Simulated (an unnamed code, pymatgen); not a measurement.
**Thermal motion in the pattern of InPb3C**

```cif
data_sample
_cell_length_a 5.08352
_cell_length_b 5.08352
_cell_length_c 5.08352
_cell_angle_alpha 90.0000
_cell_angle_beta 90.0000
_cell_angle_gamma 90.0000
_space_group_name_H-M_alt 'Pm-3m'
_space_group_IT_number 221
loop_
_space_group_symop_operation_xyz
  'x,y,z'
  '-x,-y,-z'
  '-y,x,z'
  'y,-x,-z'
  '-x,-y,z'
  'x,y,-z'
  'y,-x,z'
  '-y,x,-z'
  'x,-y,-z'
  '-x,y,z'
  '-y,-x,-z'
  'y,x,z'
  '-x,y,-z'
  'x,-y,z'
  'y,x,-z'
  '-y,-x,z'
  'z,x,y'
  '-z,-x,-y'
  'z,-y,x'
  '-z,y,-x'
  'z,-x,-y'
  '-z,x,y'
  'z,y,-x'
  '-z,-y,x'
  '-z,x,-y'
  'z,-x,y'
  '-z,-y,-x'
  'z,y,x'
  '-z,-x,y'
  'z,x,-y'
  '-z,y,x'
  'z,-y,-x'
  'y,z,x'
  '-y,-z,-x'
  'x,z,-y'
  '-x,-z,y'
  '-y,z,-x'
  'y,-z,x'
  '-x,z,y'
  'x,-z,-y'
  '-y,-z,x'
  'y,z,-x'
  '-x,-z,-y'
  'x,z,y'
  'y,-z,-x'
  '-y,z,x'
  'x,-z,y'
  '-x,z,-y'
loop_
_atom_site_label
_atom_site_type_symbol
_atom_site_fract_x
_atom_site_fract_y
_atom_site_fract_z
_atom_site_occupancy
  Pb1 Pb 0.000000 0.500000 0.500000 1
  In1 In 0.000000 0.000000 0.000000 1
  C1 C 0.500000 0.500000 0.500000 1
```

A made-up structure: cell and coordinates come from a r2SCAN relaxation of a made-up starting structure.

Calculated with pymatgen: kinematic powder X-ray diffraction, neutral independent atoms without anomalous dispersion, Lorentz-polarisation factor of an unpolarised beam without monochromator.

Radiation: X-rays of λ = 0.6887 Å; lines of intensity 2 or more, those present in all columns. Columns: (0) no thermal factor; (1) isotropic B of 0.27 Å² (Pb), 0.34 Å² (In) and 0.46 Å² (C); (2) isotropic B of 0.54 Å² (Pb), 0.68 Å² (In) and 0.92 Å² (C); (3) larger B, to be found. The cell is held.

```
2θ (°)  hkl  s² (Å⁻²)  I (0)  I (1)  I (2)  I (3)
  7.77  100    0.0097    4.9    5.0    5.0    5.2
 10.99  110    0.0193    2.5    2.6    2.6    2.6
 13.48  111    0.0290  100.0  100.0  100.0  100.0
 15.57  200    0.0387   55.7   55.4   55.0   54.4
 17.42  210    0.0484    3.0    3.0    2.9    2.9
 22.09  220    0.0774   43.9   42.7   41.5   39.3
 25.97  311    0.1064   53.0   50.8   48.6   44.6
 27.14  222    0.1161   16.2   15.4   14.7   13.3
 31.44  400    0.1548    7.8    7.3    6.8    5.9
 34.35  331    0.1838   22.9   21.0   19.2   16.2
 35.27  420    0.1935   21.9   19.9   18.2   15.1
 38.76  422    0.2322   16.1   14.4   12.8   10.2
```

**Question.** What mean B follows from the first and last columns?

ln(I/I₀) falls as −2B s², with s = sin θ/λ. The slope over the lines that keep I > 1.5 is -2.31 Å², so B ≈ 1.16 Å². The last column used isotropic B of 1.08 Å² (Pb), 1.36 Å² (In) and 1.84 Å² (C); the stronger scatterers weigh most. In terms of ⟨u²⟩ = B/8π², that is 0.0146 Å².

Wall times in the study that this comes from, which may hold more runs than are used here (InPb3C), all on 4 threads of AMD EPYC 9B14 (Zen 4), shared host:

| program | run | level | atoms | k-mesh | cutoff | runs | wall time |
| --- | --- | --- | --- | --- | --- | --- | --- |
| pymatgen | X-ray powder pattern | – | – | – | – | 4 | 1.1 to 1.2 s each |
| unnamed code | cell relaxation | r2SCAN | 5 | 6×6×6 | 500 eV | 1 | 11 s |

[Logs are printed without paths, hosts, clocks, repeated set-up lines and the standing remarks that a program may print on its own settings, such as how far it seeks lower states.]

[A formula made up here can match a known compound.]
